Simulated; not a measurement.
# Ta(100) with 4 layers of random Ta-Al, 2x2: scattering by chemical disorder, part 2 of 2

How strongly does chemical disorder scatter in Ta(100) with 4 layers of random Ta-Al, 2x2?

unnamed code; plane-wave DFT, PBE, PAW files; ballistic transport by layer matching (Landauer), zero bias; PAW set soft_1.

So far. Step 3 (With 8 alloy layers): Over the solved energies the transmission per spin lies between 1.69 and 1.86, out of 10.3 channels of the lead on average (up to 10.5).

### Step 4. With 12 alloy layers

In 12 layers a share of 0.75 of the sites is given to Al at random. A fresh draw is used; the growth of the resistance with length is what counts.

System of this step: Ta(100) with 12 layers of random Ta-Al, 2x2. The cell holds 88 atoms: 52 Ta and 36 Al. Cell: a = 6.605 Å, b = 6.605 Å, c = 36.328 Å, α = 90.0°, β = 90.0°, γ = 90.0°. It derives from Ta. Regions: lead, 40 atoms (40 Ta); scattering region, 48 atoms (36 Al and 12 Ta). The structure is stacked along c, and the current runs across the ab planes.

input.yaml reads:

```yaml
crystal:
  lattice:
    - [6.60512, 0.0, 0.0]
    - [0.0, 6.60512, 0.0]
    - [0.0, 0.0, 36.32816]
  atoms:
    - { symbol: Ta, position: [0.0, 0.0, 0.0227272727] }
    - { symbol: Ta, position: [0.0, 0.5, 0.0227272727] }
    - { symbol: Ta, position: [0.5, 0.0, 0.0227272727] }
    - { symbol: Ta, position: [0.5, 0.5, 0.0227272727] }
    - { symbol: Ta, position: [0.25, 0.25, 0.0681818182] }
    - { symbol: Ta, position: [0.25, 0.75, 0.0681818182] }
    - { symbol: Ta, position: [0.75, 0.25, 0.0681818182] }
    - { symbol: Ta, position: [0.75, 0.75, 0.0681818182] }
    - { symbol: Ta, position: [0.0, 0.0, 0.1136363636] }
    - { symbol: Ta, position: [0.0, 0.5, 0.1136363636] }
    - { symbol: Ta, position: [0.5, 0.0, 0.1136363636] }
    - { symbol: Ta, position: [0.5, 0.5, 0.1136363636] }
    - { symbol: Ta, position: [0.25, 0.25, 0.1590909091] }
    - { symbol: Ta, position: [0.25, 0.75, 0.1590909091] }
    - { symbol: Ta, position: [0.75, 0.25, 0.1590909091] }
    - { symbol: Ta, position: [0.75, 0.75, 0.1590909091] }
    - { symbol: Ta, position: [0.0, 0.0, 0.2045454545] }
    - { symbol: Ta, position: [0.0, 0.5, 0.2045454545] }
    - { symbol: Ta, position: [0.5, 0.0, 0.2045454545] }
    - { symbol: Ta, position: [0.5, 0.5, 0.2045454545] }
    - { symbol: Al, position: [0.25, 0.25, 0.25] }
    - { symbol: Al, position: [0.25, 0.75, 0.25] }
    - { symbol: Al, position: [0.75, 0.25, 0.25] }
    - { symbol: Al, position: [0.75, 0.75, 0.25] }
    - { symbol: Al, position: [0.0, 0.0, 0.2954545455] }
    - { symbol: Al, position: [0.0, 0.5, 0.2954545455] }
    - { symbol: Ta, position: [0.5, 0.0, 0.2954545455] }
    - { symbol: Al, position: [0.5, 0.5, 0.2954545455] }
    - { symbol: Al, position: [0.25, 0.25, 0.3409090909] }
    - { symbol: Al, position: [0.25, 0.75, 0.3409090909] }
    - { symbol: Al, position: [0.75, 0.25, 0.3409090909] }
    - { symbol: Al, position: [0.75, 0.75, 0.3409090909] }
    - { symbol: Al, position: [0.0, 0.0, 0.3863636364] }
    - { symbol: Ta, position: [0.0, 0.5, 0.3863636364] }
    - { symbol: Al, position: [0.5, 0.0, 0.3863636364] }
    - { symbol: Al, position: [0.5, 0.5, 0.3863636364] }
    - { symbol: Al, position: [0.25, 0.25, 0.4318181818] }
    - { symbol: Al, position: [0.25, 0.75, 0.4318181818] }
    - { symbol: Al, position: [0.75, 0.25, 0.4318181818] }
    - { symbol: Al, position: [0.75, 0.75, 0.4318181818] }
    - { symbol: Al, position: [0.0, 0.0, 0.4772727273] }
    - { symbol: Al, position: [0.0, 0.5, 0.4772727273] }
    - { symbol: Al, position: [0.5, 0.0, 0.4772727273] }
    - { symbol: Ta, position: [0.5, 0.5, 0.4772727273] }
    - { symbol: Ta, position: [0.25, 0.25, 0.5227272727] }
    - { symbol: Al, position: [0.25, 0.75, 0.5227272727] }
    - { symbol: Ta, position: [0.75, 0.25, 0.5227272727] }
    - { symbol: Ta, position: [0.75, 0.75, 0.5227272727] }
    - { symbol: Al, position: [0.0, 0.0, 0.5681818182] }
    - { symbol: Al, position: [0.0, 0.5, 0.5681818182] }
    - { symbol: Al, position: [0.5, 0.0, 0.5681818182] }
    - { symbol: Al, position: [0.5, 0.5, 0.5681818182] }
    - { symbol: Al, position: [0.25, 0.25, 0.6136363636] }
    - { symbol: Al, position: [0.25, 0.75, 0.6136363636] }
    - { symbol: Al, position: [0.75, 0.25, 0.6136363636] }
    - { symbol: Al, position: [0.75, 0.75, 0.6136363636] }
    - { symbol: Ta, position: [0.0, 0.0, 0.6590909091] }
    - { symbol: Ta, position: [0.0, 0.5, 0.6590909091] }
    - { symbol: Al, position: [0.5, 0.0, 0.6590909091] }
    - { symbol: Ta, position: [0.5, 0.5, 0.6590909091] }
    - { symbol: Al, position: [0.25, 0.25, 0.7045454545] }
    - { symbol: Ta, position: [0.25, 0.75, 0.7045454545] }
    - { symbol: Al, position: [0.75, 0.25, 0.7045454545] }
    - { symbol: Al, position: [0.75, 0.75, 0.7045454545] }
    - { symbol: Ta, position: [0.0, 0.0, 0.75] }
    - { symbol: Al, position: [0.0, 0.5, 0.75] }
    - { symbol: Ta, position: [0.5, 0.0, 0.75] }
    - { symbol: Al, position: [0.5, 0.5, 0.75] }
    - { symbol: Ta, position: [0.25, 0.25, 0.7954545455] }
    - { symbol: Ta, position: [0.25, 0.75, 0.7954545455] }
    - { symbol: Ta, position: [0.75, 0.25, 0.7954545455] }
    - { symbol: Ta, position: [0.75, 0.75, 0.7954545455] }
    - { symbol: Ta, position: [0.0, 0.0, 0.8409090909] }
    - { symbol: Ta, position: [0.0, 0.5, 0.8409090909] }
    - { symbol: Ta, position: [0.5, 0.0, 0.8409090909] }
    - { symbol: Ta, position: [0.5, 0.5, 0.8409090909] }
    - { symbol: Ta, position: [0.25, 0.25, 0.8863636364] }
    - { symbol: Ta, position: [0.25, 0.75, 0.8863636364] }
    - { symbol: Ta, position: [0.75, 0.25, 0.8863636364] }
    - { symbol: Ta, position: [0.75, 0.75, 0.8863636364] }
    - { symbol: Ta, position: [0.0, 0.0, 0.9318181818] }
    - { symbol: Ta, position: [0.0, 0.5, 0.9318181818] }
    - { symbol: Ta, position: [0.5, 0.0, 0.9318181818] }
    - { symbol: Ta, position: [0.5, 0.5, 0.9318181818] }
    - { symbol: Ta, position: [0.25, 0.25, 0.9772727273] }
    - { symbol: Ta, position: [0.25, 0.75, 0.9772727273] }
    - { symbol: Ta, position: [0.75, 0.25, 0.9772727273] }
    - { symbol: Ta, position: [0.75, 0.75, 0.9772727273] }
kpoints:
  mp_grid: { grid: [4, 4, 1] }
hamiltonian:
  xc: pbe
  pseudopotentials: { kind: paw, paw: { folder: soft_1 } }
scf:
  occupations: { method: fermi_dirac, width: 0.1 }
output:
  transmission: { leads: [[0, 4]], kmesh: [8, 8], e_range: [-0.05, 0.05], de: 0.05 }
  write_potential: true
  write_density: true
  volumetric_format: npy
```

The run is started by

```console
dft run input.yaml --threads 4 --pin off --max-ram 15360MiB --backend cpu --events-out ev --progress --plain --runs-dir out
```

Numbers of over 12 decimals in the logs are rounded to 6 here.

The log of the run:

```text
[...]
Crystal: 88 atoms, lattice volume = 1584.911 Å³
Basis set: ecut = 420 eV, 30897 PW (Γ)
Bands: 480, of which v1, the nominal top of the filled ones, is band 392 counted from 1 (391 counted from 0)
Symmetry: 1 space group operations
[...]
k-points: 10 of 16 (time reversal used)
[...]
SCF iter   1: F=—  HF=-535902.302409 eV  |F-HF|=—  |Δ(HF+E_count)|=         —  Δρ=4.47e-2  dr2=2.75e3  ethr=3.10e-3  ⟨swp⟩=6.8  Hψ=21033  notcnv=0  defer=16
[...]
SCF iter  11: F=-535879.911644 eV  HF=-535879.911644 eV  |F-HF|=2.33e-9  |Δ(HF+E_count)|=   6.64e-9  Δρ=1.54e-7  dr2=2.46e-9  ethr=1.28e-11  ⟨swp⟩=12.2  Hψ=13639  notcnv=0
SCF 1 converged in 11 iterations: F = -535879.911644 eV  dr2 = 2.46e-9
[...]
transmission: 213 of 2108 steps passed
transmission: 426 of 2108 steps passed
[...]
transmission: 2108 of 2108 steps passed
SCF converged after 11 iterations
Free energy (F): -535879.911644 eV
[...]
Internal energy: -535877.250620 eV  (E = F + TS)
E sigma→0 (E₀):  -535878.581132 eV
Entropy (-TS):   -2.661024 eV (-30.239 meV/atom)
Fermi energy:    13.864607 eV
[...]
--- Band table (eV; the first three rows and the last of 10) ---
  k-point 0: bands = [... 388 lower, 14.3584, 14.3925, 14.4041, 14.4392, 14.4469, 14.4807, 14.4897, 14.5076, ... 84 higher]
  k-point 1: bands = [... 388 lower, 14.0192, 14.0549, 14.0787, 14.0879, 14.1263, 14.1462, 14.1671, 14.2168, ... 84 higher]
  k-point 2: bands = [... 388 lower, 13.7477, 13.7770, 13.8022, 13.8120, 13.8503, 13.8721, 13.8766, 13.8825, ... 84 higher]
  k-point 9: bands = [... 388 lower, 13.2032, 13.2132, 13.2197, 13.2343, 13.2554, 13.2841, 13.3086, 13.3562, ... 84 higher]
--- Transmission ---
  basis      : 377 plane waves across, 62 finite elements along
  points     : 34, standing for a mesh of 8 x 8
[...]
channels       : 1.048438e1 a spin
[...]
junction   : crystal 0 to crystal 0, 0.70 to 35.37 Å
    transmission   : 1.239691e0 a spin
[...]
```

The job ended after 36 min (4 threads of Arm Neoverse V1, shared host; peak memory 8.8 GiB).

This step gave:

* free energy: -535879.9116 eV
* energy at zero smearing: -535878.5811 eV
* Fermi energy: 13.86 eV
* transmission per spin nearest the Fermi level: 1.240
* step of the lead's potential: 8.3 meV

Per spin. Transmission, zone mean against energy, zero at the Fermi level:

```csv
energy (eV),"transmission, zone mean"
-0.0500,1.29
0.0000,1.24
0.0500,1.23
```

Over the solved energies the transmission per spin lies between 1.23 and 1.29, out of 10.3 channels of the lead on average (up to 10.5).

### Step 5. The fit

This step: plane-wave DFT, PBE, PAW files; ballistic transport by layer matching (Landauer), zero bias; residual resistivity from the slope of the area resistance, atoms on the host's lattice; PAW set soft_1.

Numbers from this step:

```
resistivity           : 164.1 µΩ cm
intercept             : 0.6190 fΩ m²
scatter about the fit : 0.1096 fΩ m²
```

Resistance, by row:

```csv
run,length (Å),T,channels N,RA (fΩ m²)
n4,6.605,2.421,10.34,1.781
n8,13.21,1.772,10.34,2.632
n12,19.82,1.253,10.34,3.949
```

The area resistance by length of the alloy:

```csv
length of the alloy (Å),area resistance (fΩ m²)
6.61,1.78
13.21,2.63
19.82,3.95
```

The area resistance goes from 1.8 to 3.9 fΩ m² between 6.6 and 19.8 Å, a slope of 164 µΩ cm.

By hand from the end points: (3.949 − 1.781) fΩ m² / (19.82 − 6.61) Å = 164 µΩ cm, since 1 fΩ m² per Å is 1000 µΩ cm.

### Step 6. Summary of results

```yaml
resistivity_from_the_slope: 164 µΩ cm
area_resistance_over_6p61_a: 1.78 fΩ m²
area_resistance_over_13p2_a: 2.63 fΩ m²
area_resistance_over_19p8_a: 3.95 fΩ m²
```

In words: The slope gives 164 µΩ cm. The points scatter by 0.11 fΩ m² about the line, with one random draw a length in a 2x2 cell, so the slope is a rough value. Read with a model of isotropic scattering on a spherical Fermi surface and the lead's 1.8×10¹⁵ S/m², this slope means a mean free path near 2.5 Å (a rough figure, since the alloy's own channel count differs); over these lengths the model's slope is within 3 % of its bulk resistivity, though a free path of a few ångströms strains the picture. The atoms sit on the host's lattice, so scattering by size misfit is left out. With 75 % of Al, whose own structure is another, this is a hypothetical phase. Spin-orbit coupling is left out, which matters for Ta.

[Logs are printed without paths, hosts, clocks, repeated set-up lines and the standing remarks that a program may print on its own settings, such as how far it seeks lower states.]

[Hosts, paths, dates, database ids (printed as entryN), source tags and the programs' standing remarks are cut or masked in the printed files.]
